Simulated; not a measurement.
# Minibands of MgBr2/SnSe2 superlattices, part 2 of 5

How do the layer thicknesses change the gap of MgBr2/SnSe2? The crystals are MgBr2 1T layers and SnSe2 1T layers, on a common net of side 3.835 Å (+0.1 % and -0.1 % against typed lattice constants near PBE's). Layer spacings come from each crystal relaxed along the normal on that net, and the joins take the mean spacing. The stacks are then relaxed. The first steps treat the bulk crystals alone.

PBE+D3(BJ) DFT, plane waves, PAW files (the session's first sound run).

So far, gap on path (eV): step 3 (band edges, strain 0.0013, crystal MgBr2 1T layers) 4.32.

### Step 4. Relaxing along the normal, strain -0.0013, crystal SnSe2 1T layers

This step: PBE+D3(BJ) DFT, plane waves, PAW files.

System of this step: SnSe2. The structure is trigonal, space group P-3m1 (No. 164). Conventional cell: a = 3.835 Å, b = 3.835 Å, c = 6.140 Å, α = 90.00°, β = 90.00°, γ = 120.00°. Nearest to Se lie 3 Sn at 2.73 Å. Nearest to Sn lie 6 Se at 2.73 Å. Farther neighbours and most contacts between anions are not listed.

The crystal is held to the common net and relaxed along the normal.

File input.yaml:

```yaml
crystal:
  lattice:
    - [3.835, 0.0, 0.0]
    - [-1.9175, 3.3212074235, 0.0]
    - [0.0, 0.0, 6.14]
  atoms:
    - { symbol: Se, position: [0.3333333333, 0.6666666667, 0.0] }
    - { symbol: Sn, position: [0.0, 0.0, 0.2589576547] }
    - { symbol: Se, position: [0.6666666667, 0.3333333333, 0.5179153094] }
kpoints:
  mp_grid: { grid: [8, 8, 4] }
scf:
  occupations: { method: fixed }
  max_iter: 120
hamiltonian:
  xc: pbe
  dispersion: d3bj
output: {}
relax:
  f_tol: 0.01
  max_steps: 40
  cell: { fix: [a, b, angles] }
```

The run is started by

```console
$ dft run input.yaml --threads 4 --pin off --max-ram 10240MiB --backend cpu --events-out ev --progress --plain --runs-dir out
```

Numbers of over 12 decimals in the logs are rounded to 6 here.

Log:

```text
[...]
Crystal: 3 atoms, lattice volume = 78.204 Å³
Basis set: ecut = 420 eV, 1545 PW (Γ), exchange–correlation on 54×54×90 points (8 copies of the dense FFT grid, shifted against one another)
Bands: 28, of which v1, the nominal top of the filled ones, is band 23 counted from 1 (22 counted from 0)
Symmetry: 12 space group operations
[...]
k-points: 35 of 256
[...]
SCF iter   1: F=—  HF=-16964.418478 eV  |F-HF|=—  |Δ(HF+E_count)|=         —  Δρ=1.56e-3  dr2=2.66e-3  ethr=1.77e-3  ⟨swp⟩=5.0  Hψ=3565  notcnv=0  defer=102
[...]
SCF iter   6: F=-16964.417454 eV  HF=-16964.417454 eV  |F-HF|=3.68e-8  |Δ(HF+E_count)|=   3.70e-7  Δρ=5.80e-6  dr2=3.53e-8  ethr=2.17e-10  ⟨swp⟩=4.6  Hψ=3548  notcnv=0
SCF 1 converged in 6 iterations: F = -16964.417454 eV  dr2 = 3.53e-8
[...]
relax step   1: F+E_penalty+E_count = -16964.41745406 eV  Δ(F+E_penalty+E_count) = +0.000e0 eV  max|allowed force component| = 8.243e-2 eV/Å  Δτ_max = 0.0000 Å  P = -0.010 GPa  Ω = 78.204 Å³  fix = [a, b, alpha, beta, gamma]  reactions: a +0.024, b +0.024 GPa  (6 SCF iters, dr2 threshold 1.00e-7 eV, accepted)
Crystal: 3 atoms, lattice volume = 76.989 Å³
Basis set: ecut = 420 eV, 1497 PW (Γ), exchange–correlation on 54×54×90 points (8 copies of the dense FFT grid, shifted against one another)
[...]
SCF iter   6: F=-16964.417697 eV  HF=-16964.417697 eV  |F-HF|=1.36e-7  |Δ(HF+E_count)|=   6.35e-7  Δρ=9.27e-6  dr2=1.09e-7  ethr=6.52e-10  ⟨swp⟩=4.4  Hψ=3523  notcnv=0
SCF 2 converged in 6 iterations: F = -16964.417697 eV  dr2 = 1.09e-7
relax step   2: F+E_penalty+E_count = -16964.41769717 eV  Δ(F+E_penalty+E_count) = -2.431e-4 eV  max|allowed force component| = 1.808e-1 eV/Å  Δτ_max = 0.0510 Å  P = -0.623 GPa  Ω = 76.989 Å³  energy of the carried Pulay correction = +2.623e-4 eV  fix = [a, b, alpha, beta, gamma]  (6 SCF iters, dr2 threshold 3.00e-7 eV, rejected (line search))
Crystal: 3 atoms, lattice volume = 77.622 Å³
Basis set: ecut = 420 eV, 1509 PW (Γ), exchange–correlation on 54×54×90 points (8 copies of the dense FFT grid, shifted against one another)
[...]
SCF iter   9: F=-16964.420011 eV  HF=-16964.420011 eV  |F-HF|=2.55e-11  |Δ(HF+E_count)|=  3.06e-10  Δρ=1.25e-7  dr2=1.58e-11  ethr=1.00e-12  ⟨swp⟩=6.3  Hψ=4449  notcnv=0
SCF 3 converged in 9 iterations: F = -16964.420011 eV  dr2 = 1.58e-11
relax step   3: F+E_penalty+E_count = -16964.42001060 eV  Δ(F+E_penalty+E_count) = -2.557e-3 eV  max|allowed force component| = 9.141e-3 eV/Å  Δτ_max = 0.0185 Å  P = -0.136 GPa  Ω = 77.622 Å³  energy of the carried Pulay correction = +1.253e-4 eV  fix = [a, b, alpha, beta, gamma]  reactions: a -0.040, b -0.040 GPa  (9 SCF iters, accepted)
[...]
relax step   4: F+E_penalty+E_count = -16964.42143782 eV  Δ(F+E_penalty+E_count) = -1.427e-3 eV  max|allowed force component| = 1.689e-2 eV/Å  Δτ_max = 0.0203 Å  P = +0.018 GPa  Ω = 76.687 Å³  energy of the carried Pulay correction = +3.282e-4 eV  fix = [a, b, alpha, beta, gamma]  reactions: a +0.094, b +0.094 GPa  (5 SCF iters, dr2 threshold 2.67e-7 eV, accepted)
[...]
relax step   5: F+E_penalty+E_count = -16964.42149318 eV  Δ(F+E_penalty+E_count) = -5.536e-5 eV  max|allowed force component| = 4.899e-3 eV/Å  Δτ_max = 0.0003 Å  P = +0.082 GPa  Ω = 76.605 Å³  energy of the carried Pulay correction = +3.462e-4 eV  fix = [a, b, alpha, beta, gamma]  reactions: a +0.138, b +0.138 GPa  (4 SCF iters, dr2 threshold 4.52e-8 eV, accepted)
[...]
SCF iter   6: F=-16964.421172 eV  HF=-16964.421172 eV  |F-HF|=1.46e-11  |Δ(HF+E_count)|=  1.02e-10  Δρ=5.71e-8  dr2=5.83e-12  ethr=1.00e-12  ⟨swp⟩=6.0  Hψ=3985  notcnv=0
SCF 6 converged in 6 iterations: F = -16964.421172 eV  dr2 = 5.83e-12
relax step   6: F+E_penalty+E_count = -16964.42117187 eV  Δ(F+E_penalty+E_count) = +3.213e-4 eV  max|allowed force component| = 4.722e-3 eV/Å  Δτ_max = 0.0000 Å  P = +0.081 GPa  Ω = 76.605 Å³  fix = [a, b, alpha, beta, gamma]  reactions: a +0.139, b +0.139 GPa  stress off target by 3.52e-2 GPa on what of the cell is left free  SCF on the basis re-selected at this cell (its energy is not comparable with the rows above)  (6 SCF iters)
basis re-selected at this cell: Δ(F+E_penalty+E_count) = +3.213e-4 eV, ΔP = -0.001 GPa vs the last step (what re-selecting the basis moved, of the pressure what is left beyond the Pulay correction that the steps carried, after the strain that the cell walked since its last selection, with what the two solves' SCF thresholds leave and, on support functions, any second-order correction that the steps lacked; it is no m [...]
SCF converged after 6 iterations
Free energy (F): -16964.421172 eV
[...]
Internal energy: -16964.421172 eV  (E = F + TS)
E sigma→0 (E₀):  -16964.421172 eV
Fermi energy:    8.379451 eV
[...]
--- Forces (eV/Å), atoms counted from 1 ---
  atom   1  Se    -0.00000000     0.00000000     0.00472243
  atom   2  Sn     0.00000000     0.00000000     0.00000000
  atom   3  Se    -0.00000000    -0.00000000    -0.00472243
  max |Σ_I F_I| component: 1.16e-17 eV/Å
--- Stress (GPa, compression-positive) ---
        0.138544       0.000000      -0.000000
        0.000000       0.138544      -0.000000
       -0.000000      -0.000000      -0.035216
  P = ⅓ Tr σ = 0.0806 GPa (0.806 kbar)
--- Relaxed structure (5 steps of the walk, 4 accepted, 1 SCFs on fresh bases) ---
[...]
cell:  # Å, volume = 76.6048 Å³
    - [3.835000, 0, 0]
    - [-1.917500, 3.321207, 0]
    - [0, 0, 6.014435]
  atoms:
    - { symbol: Se, position: [0.333333, 0.666667, -0.00636261] }
    - { symbol: Sn, position: [0, 0, 0.2589576547] }
    - { symbol: Se, position: [0.666667, 0.333333, 0.524278] }
```

Elapsed: 5.8 s, on 4 threads of Intel Xeon Platinum 8259CL at 2.50GHz (Skylake/Cascade Lake), shared host; peak memory 0.51 GiB; 20 s of CPU time.

The steps of the relaxation:

```tsv
step	energy less that of the first step (eV)	largest force component (eV/Å)	pressure (GPa)	volume (Å³)
1	0.0000	0.0824	-0.01	78.20
2	-0.0002	0.1808	-0.62	76.99
3	-0.0026	0.0091	-0.14	77.62
4	-0.0040	0.0169	0.02	76.69
5	-0.0040	0.0049	0.08	76.60
6*	-0.0037	0.0047	0.08	76.60
```

Relaxation steps marked * repeat the geometry before them on a plane-wave basis chosen anew for their cell, so energy and pressure can jump there. Relaxation step 2 was tried and not accepted.

The run keeps the 12 symmetry operations that it works with, so distortions that break them were not tested.

```tsv
conventional cell, symmetrised	before	after	change
a (Å)	3.835	3.835	-0.0 %
b (Å)	3.835	3.835	-0.0 %
c (Å)	6.140	6.014	-2.0 %
volume (Å³/atom)	26.07	25.53	-2.0 %
```

The atoms that moved most (Å, as changes of fractional coordinates times the final cell):

```tsv
atom	dx	dy	dz	length
Se1	0.000	0.000	-0.038	0.038
Se3	0.000	0.000	0.038	0.038
```

The relaxed structure:

```xyz
3
Lattice="3.8350 0.0000 0.0000 -1.9175 3.3212 0.0000 0.0000 0.0000 6.0144" Properties=species:S:1:pos:R:3 pbc="T T T"
Se    0.0000    2.2141   -0.0383
Sn    0.0000    0.0000    1.5575
Se    1.9175    1.1071    3.1532
```

This step gave:

```
free energy  : -16964.4212 eV
Fermi energy : 8.379 eV
pressure     : 0.08062 GPa
```

The relaxation ends with a largest force component of 0.0047 eV/Å.

### Step 5. Band edges, strain -0.0013, crystal SnSe2 1T layers

This step: PBE DFT, plane waves, PAW files.

The band edges of the next crystal.

File input.yaml:

```yaml
crystal:
  lattice:
    - [3.835, 0.0, 0.0]
    - [-1.9175, 3.3212074235, 0.0]
    - [0.0, 0.0, 6.0144348864]
  atoms:
    - { symbol: Se, position: [0.3333333333, 0.6666666667, -0.0063626125] }
    - { symbol: Sn, position: [0.0, 0.0, 0.2589576547] }
    - { symbol: Se, position: [0.6666666667, 0.3333333333, 0.5242779219] }
kpoints:
  mp_grid: { grid: [8, 8, 4] }
  band_path: { path: [VBM, CBM], npoints: 24 }
scf:
  occupations: { method: fixed }
  max_iter: 120
hamiltonian:
  xc: pbe
output:
  eigenvalues: true
checkpoint:
  write: SnSe2.run
  compress: false
  write_wavefunctions: false
```

Log:

```text
[...]
Crystal: 3 atoms, lattice volume = 76.605 Å³
Basis set: ecut = 420 eV, 1485 PW (Γ)
Bands: 28, of which v1, the nominal top of the filled ones, is band 23 counted from 1 (22 counted from 0)
Symmetry: 12 space group operations
[...]
k-points: 35 of 256
[...]
SCF iter   1: F=—  HF=-16963.328313 eV  |F-HF|=—  |Δ(HF+E_count)|=         —  Δρ=1.68e-3  dr2=2.82e-3  ethr=1.77e-3  ⟨swp⟩=5.0  Hψ=3563  notcnv=0  defer=101
[...]
SCF iter   6: F=-16963.327271 eV  HF=-16963.327271 eV  |F-HF|=5.73e-8  |Δ(HF+E_count)|=   5.69e-7  Δρ=6.52e-6  dr2=4.19e-8  ethr=2.17e-10  ⟨swp⟩=8.7  Hψ=4599  notcnv=0
SCF 1 converged in 6 iterations: F = -16963.327271 eV  dr2 = 4.19e-8
[...]
SCF converged after 6 iterations
Free energy (F): -16963.327271 eV
[...]
Internal energy: -16963.327271 eV  (E = F + TS)
E sigma→0 (E₀):  -16963.327271 eV
Fermi energy:    8.379437 eV
[...]
--- Band table (eV; the first three rows and the last of 35) ---
  k-point 0: bands = [... 19 lower, 7.7051, 7.8705, 7.8705, 8.2833, 9.1352, 11.3538, 12.9136, 12.9136, ... 1 higher]
  k-point 1: bands = [... 19 lower, 7.5958, 7.5958, 8.0260, 8.0260, 10.1717, 11.3366, 12.7153, 12.7153, ... 1 higher]
  k-point 2: bands = [... 19 lower, 7.5380, 7.5380, 8.1321, 8.1321, 10.8290, 11.2070, 12.5308, 12.5308, ... 1 higher]
  k-point 34: bands = [... 19 lower, 4.2938, 4.8862, 7.8951, 7.9885, 10.4114, 12.6123, 12.7672, 14.0704, ... 1 higher]
```

Wall time 5 s (4 threads); peak memory 0.46 GiB.

Numbers from this step:

```
free energy         : -16963.3273 eV
gap on the k-mesh   : 0.5927 eV
gap on path         : 0.3405 eV, by band count; negative where bands overlap
edge places on path : 0, 0.7230 1/A along the path
```

The electronic bands at the labelled points (eV, zero at the Fermi level (highest filled level under fixed occupations); # counts the bands kept):

```tsv
point	#3	#4	#5	#6	#7	#8	#9	#10
VBM	-1.75	-0.66	-0.58	0.05	1.86	3.76	4.05	4.79
halfway	-2.73	-1.93	-0.94	-0.37	1.24	4.14	5.28	6.15
CBM	-2.37	-2.32	-1.11	-0.80	0.39	4.10	5.28	5.76
```

The searched edges give 0.341 eV, under the 0.593 eV of the mesh, which misses an edge.

### Step 6. Relaxing the interfaces, stack MgBr2 12 / SnSe2 6, atomic layers of each crystal 12×6

This step: PBE+D3(BJ) DFT, plane waves, PAW files.

System of this step: MgBr2 (12) / SnSe2 (6). The cell holds 18 atoms: 8 Br, 4 Mg, 4 Se and 2 Sn. Cell: a = 3.835 Å, b = 3.835 Å, c = 37.072 Å, α = 90.0°, β = 90.0°, γ = 120.0°. Regions: 0: MgBr2, 12 atoms (8 Br and 4 Mg); 1: SnSe2, 6 atoms (4 Se and 2 Sn). The structure's axis is c.

The stack is relaxed at a fixed cell, since the spacings at the joins were only estimated. The total length stays as laid.

File input.yaml:

```yaml
crystal:
  lattice:
    - [3.835, 0.0, 0.0]
    - [-1.9175, 3.3212074235, 0.0]
    - [0.0, 0.0, 37.0723275008]
  atoms:
    - { symbol: Br, position: [0.3333333333, 0.6666666667, 0.0] }
    - { symbol: Mg, position: [0.0, 0.0, 0.0406138021] }
    - { symbol: Br, position: [0.6666666667, 0.3333333333, 0.0812276041] }
    - { symbol: Br, position: [0.3333333333, 0.6666666667, 0.1688824213] }
    - { symbol: Mg, position: [0.0, 0.0, 0.2094962234] }
    - { symbol: Br, position: [0.6666666667, 0.3333333333, 0.2501100255] }
    - { symbol: Br, position: [0.3333333333, 0.6666666667, 0.3377648426] }
    - { symbol: Mg, position: [0.0, 0.0, 0.3783786447] }
    - { symbol: Br, position: [0.6666666667, 0.3333333333, 0.4189924468] }
    - { symbol: Br, position: [0.3333333333, 0.6666666667, 0.5066472639] }
    - { symbol: Mg, position: [0.0, 0.0, 0.547261066] }
    - { symbol: Br, position: [0.6666666667, 0.3333333333, 0.5878748681] }
    - { symbol: Se, position: [0.3333333333, 0.6666666667, 0.66977558] }
    - { symbol: Sn, position: [0.0, 0.0, 0.7128198554] }
    - { symbol: Se, position: [0.6666666667, 0.3333333333, 0.7558641307] }
    - { symbol: Se, position: [0.3333333333, 0.6666666667, 0.8320107374] }
    - { symbol: Sn, position: [0.0, 0.0, 0.8750550127] }
    - { symbol: Se, position: [0.6666666667, 0.3333333333, 0.918099288] }
kpoints:
  mp_grid: { grid: [8, 8, 2] }
scf:
  occupations: { method: fixed }
  max_iter: 120
hamiltonian:
  xc: pbe
  dispersion: d3bj
output:
  eigenvalues: false
  forces: true
relax:
  f_tol: 0.02
  max_steps: 40
```

Log:

```text
settings of this run that can trade accuracy for cost: output.eigenvalues: false. Do not mix this run's numbers with those of runs without the same settings; the input reference describes each key
[...]
Crystal: 18 atoms, lattice volume = 472.184 Å³
Basis set: ecut = 420 eV, 9183 PW (Γ), exchange–correlation on 54×54×500 points (8 copies of the dense FFT grid, shifted against one another)
Bands: 113, of which v1, the nominal top of the filled ones, is band 94 counted from 1 (93 counted from 0)
Symmetry: 12 space group operations
[...]
k-points: 20 of 128
[...]
SCF iter   1: F=—  HF=-63910.501601 eV  |F-HF|=—  |Δ(HF+E_count)|=         —  Δρ=9.23e-4  dr2=2.95e-2  ethr=1.77e-3  ⟨swp⟩=5.1  Hψ=7609  notcnv=0  defer=340
[...]
SCF iter   6: F=-63910.496245 eV  HF=-63910.496246 eV  |F-HF|=5.53e-7  |Δ(HF+E_count)|=   8.90e-6  Δρ=1.89e-5  dr2=3.01e-6  ethr=5.32e-9  ⟨swp⟩=5.0  Hψ=8180  notcnv=0
SCF 1 converged in 6 iterations: F = -63910.496245 eV  dr2 = 3.01e-6
[...]
relax step   1: F+E_penalty+E_count = -63910.49624521 eV  Δ(F+E_penalty+E_count) = +0.000e0 eV  max|allowed force component| = 8.269e-2 eV/Å  Δτ_max = 0.0000 Å  (6 SCF iters, dr2 threshold 1.00e-5 eV, accepted)
[...]
SCF iter   8: F=-63910.453349 eV  HF=-63910.453349 eV  |F-HF|=9.97e-10  |Δ(HF+E_count)|=   3.83e-6  Δρ=4.33e-6  dr2=1.34e-7  ethr=2.27e-10  ⟨swp⟩=3.8  Hψ=9699  notcnv=0
SCF 2 converged in 8 iterations: F = -63910.453349 eV  dr2 = 1.34e-7
relax step   2: F+E_penalty+E_count = -63910.45334915 eV  Δ(F+E_penalty+E_count) = +4.290e-2 eV  max|allowed force component| = 1.953e-1 eV/Å  Δτ_max = 0.1949 Å  (8 SCF iters, dr2 threshold 4.27e-7 eV, rejected (line search))
SCF iter   1: F=—  HF=-63910.571257 eV  |F-HF|=—  |Δ(HF+E_count)|=         —  Δρ=8.86e-3  dr2=4.83e-1  ethr=2.33e-3  ⟨swp⟩=4.2  Hψ=5450  notcnv=0  defer=330
[...]
SCF iter   8: F=-63910.500692 eV  HF=-63910.500692 eV  |F-HF|=2.04e-8  |Δ(HF+E_count)|=   2.03e-6  Δρ=3.29e-6  dr2=9.76e-8  ethr=5.32e-11  ⟨swp⟩=4.0  Hψ=9829  notcnv=0
SCF 3 converged in 8 iterations: F = -63910.500692 eV  dr2 = 9.76e-8
relax step   3: F+E_penalty+E_count = -63910.50069219 eV  Δ(F+E_penalty+E_count) = -4.447e-3 eV  max|allowed force component| = 3.533e-2 eV/Å  Δτ_max = 0.0832 Å  (8 SCF iters, accepted)
[...]
relax step   4: F+E_penalty+E_count = -63910.50070346 eV  Δ(F+E_penalty+E_count) = -1.127e-5 eV  max|allowed force component| = 2.920e-2 eV/Å  Δτ_max = 0.0006 Å  (4 SCF iters, accepted)
[...]
relax step   5: F+E_penalty+E_count = -63910.49986606 eV  Δ(F+E_penalty+E_count) = +8.374e-4 eV  max|allowed force component| = 3.123e-2 eV/Å  Δτ_max = 0.0693 Å  (8 SCF iters, rejected (line search))
SCF iter   1: F=—  HF=-63910.502546 eV  |F-HF|=—  |Δ(HF+E_count)|=         —  Δρ=2.34e-3  dr2=1.30e-2  ethr=6.91e-5  ⟨swp⟩=4.2  Hψ=4543  notcnv=0  defer=340
[...]
SCF iter   7: F=-63910.501900 eV  HF=-63910.501900 eV  |F-HF|=1.54e-8  |Δ(HF+E_count)|=   1.08e-7  Δρ=3.07e-6  dr2=9.49e-8  ethr=5.32e-11  ⟨swp⟩=5.0  Hψ=8577  notcnv=0
SCF 6 converged in 7 iterations: F = -63910.501900 eV  dr2 = 9.49e-8
relax step   6: F+E_penalty+E_count = -63910.50189994 eV  Δ(F+E_penalty+E_count) = -1.196e-3 eV  max|allowed force component| = 3.348e-3 eV/Å  Δτ_max = 0.0229 Å  (7 SCF iters, accepted)
SCF converged after 7 iterations
Free energy (F): -63910.501900 eV
[...]
Internal energy: -63910.501900 eV  (E = F + TS)
E sigma→0 (E₀):  -63910.501900 eV
Fermi energy:    5.429541 eV
[...]
--- Forces (eV/Å), atoms counted from 1 ---
  atom   1  Br     0.00000000     0.00000000    -0.00066549
  atom   2  Mg    -0.00000000    -0.00000000    -0.00124002
  atom   3  Br    -0.00000000    -0.00000000    -0.00039062
  atom   4  Br     0.00000000     0.00000000    -0.00207362
  atom   5  Mg    -0.00000000     0.00000000    -0.00172394
  atom   6  Br    -0.00000000    -0.00000000    -0.00334759
  atom   7  Br    -0.00000000     0.00000000     0.00334759
  atom   8  Mg     0.00000000    -0.00000000     0.00172394
  atom   9  Br    -0.00000000    -0.00000000     0.00207362
  atom  10  Br     0.00000000     0.00000000     0.00039062
  atom  11  Mg     0.00000000     0.00000000     0.00124002
  atom  12  Br     0.00000000    -0.00000000     0.00066549
  atom  13  Se     0.00000000     0.00000000    -0.00065407
  atom  14  Sn     0.00000000    -0.00000000    -0.00058289
  atom  15  Se     0.00000000    -0.00000000    -0.00073378
  atom  16  Se     0.00000000     0.00000000     0.00073378
  atom  17  Sn    -0.00000000     0.00000000     0.00058289
  atom  18  Se     0.00000000    -0.00000000     0.00065407
  max |Σ_I F_I| component: 3.76e-17 eV/Å
--- Relaxed structure (6 steps of the walk, 4 accepted, 0 SCFs on fresh bases) ---
  F+E_penalty+E_count = -63910.50189994 eV   max|allowed force component| = 3.348e-3 eV/Å
  atoms:
    - { symbol: Br, position: [0.333333, 0.666667, 0.00199024] }
    - { symbol: Mg, position: [1.3675633329374107e-18, 0, 0.042525] }
    - { symbol: Br, position: [0.666667, 0.333333, 0.083083] }
    - { symbol: Br, position: [0.333333, 0.666667, 0.169761] }
    - { symbol: Mg, position: [5.8459332069143115e-19, 0, 0.210313] }
    - { symbol: Br, position: [0.666667, 0.333333, 0.250856] }
    - { symbol: Br, position: [0.333333, 0.666667, 0.337018] }
    - { symbol: Mg, position: [-5.845933206914299e-19, 0, 0.377562] }
    - { symbol: Br, position: [0.666667, 0.333333, 0.418114] }
    - { symbol: Br, position: [0.333333, 0.666667, 0.504792] }
    - { symbol: Mg, position: [-1.3675633329374126e-18, 0, 0.545350] }
    - { symbol: Br, position: [0.666667, 0.333333, 0.585885] }
    - { symbol: Se, position: [0.333333, 0.666667, 0.670666] }
    - { symbol: Sn, position: [5.45953576394359e-19, 0, 0.713583] }
    - { symbol: Se, position: [0.666667, 0.333333, 0.756602] }
    - { symbol: Se, position: [0.333333, 0.666667, 0.831273] }
    - { symbol: Sn, position: [-5.459535763943584e-19, 0, 0.874292] }
    - { symbol: Se, position: [0.666667, 0.333333, 0.917208] }
[...]
```

It took 69 s on 4 threads; peak memory 1.9 GiB; 4.4 min of CPU time.

Relaxation path:

```tsv
step	energy less that of the first step (eV)	largest force component (eV/Å)
1	0.0000	0.0827
2	0.0429	0.1953
3	-0.0044	0.0353
4	-0.0045	0.0292
5	-0.0036	0.0312
6	-0.0057	0.0033
```

Relaxation steps 2, 5 were tried and not accepted.

The run keeps the 12 symmetry operations that it works with, so distortions that break them were not tested.

The atoms that moved most (Å):

```tsv
atom	dx	dy	dz	length
Br12	0.000	0.000	-0.074	0.074
Br1	0.000	0.000	0.074	0.074
Mg11	0.000	0.000	-0.071	0.071
Mg2	0.000	0.000	0.071	0.071
Br3	0.000	0.000	0.069	0.069
Br10	0.000	0.000	-0.069	0.069
Se13	0.000	0.000	0.033	0.033
Se18	0.000	0.000	-0.033	0.033
```

The relaxed structure:

```cif
data_structure
_symmetry_space_group_name_H-M 'P 1'
_symmetry_Int_Tables_number 1
_cell_length_a 3.8350
_cell_length_b 3.8350
_cell_length_c 37.0723
_cell_angle_alpha 90.000
_cell_angle_beta 90.000
_cell_angle_gamma 120.000
_cell_volume 472.18
loop_
_atom_site_label
_atom_site_type_symbol
_atom_site_fract_x
_atom_site_fract_y
_atom_site_fract_z
_atom_site_occupancy
Br1 Br 0.33333 0.66667 0.00199 1
Mg2 Mg 0.00000 0.00000 0.04253 1
Br3 Br 0.66667 0.33333 0.08308 1
Br4 Br 0.33333 0.66667 0.16976 1
Mg5 Mg 0.00000 0.00000 0.21031 1
Br6 Br 0.66667 0.33333 0.25086 1
Br7 Br 0.33333 0.66667 0.33702 1
Mg8 Mg 0.00000 0.00000 0.37756 1
Br9 Br 0.66667 0.33333 0.41811 1
Br10 Br 0.33333 0.66667 0.50479 1
Mg11 Mg 0.00000 0.00000 0.54535 1
Br12 Br 0.66667 0.33333 0.58588 1
Se13 Se 0.33333 0.66667 0.67067 1
Sn14 Sn 0.00000 0.00000 0.71358 1
Se15 Se 0.66667 0.33333 0.75660 1
Se16 Se 0.33333 0.66667 0.83127 1
Sn17 Sn 0.00000 0.00000 0.87429 1
Se18 Se 0.66667 0.33333 0.91721 1
```

This step gave:

- free energy: -63910.5019 eV
- Fermi energy: 5.430 eV

The largest force component on a free atom ends at 0.0033 eV/Å.

(Continued in part 3 of 5.)

[Logs are printed without paths, hosts, clocks, repeated set-up lines and the standing remarks that a program may print on its own settings, such as how far it seeks lower states.]

[Hosts, paths, dates, database ids (printed as entryN), source tags and the programs' standing remarks are cut or masked in the printed files.]
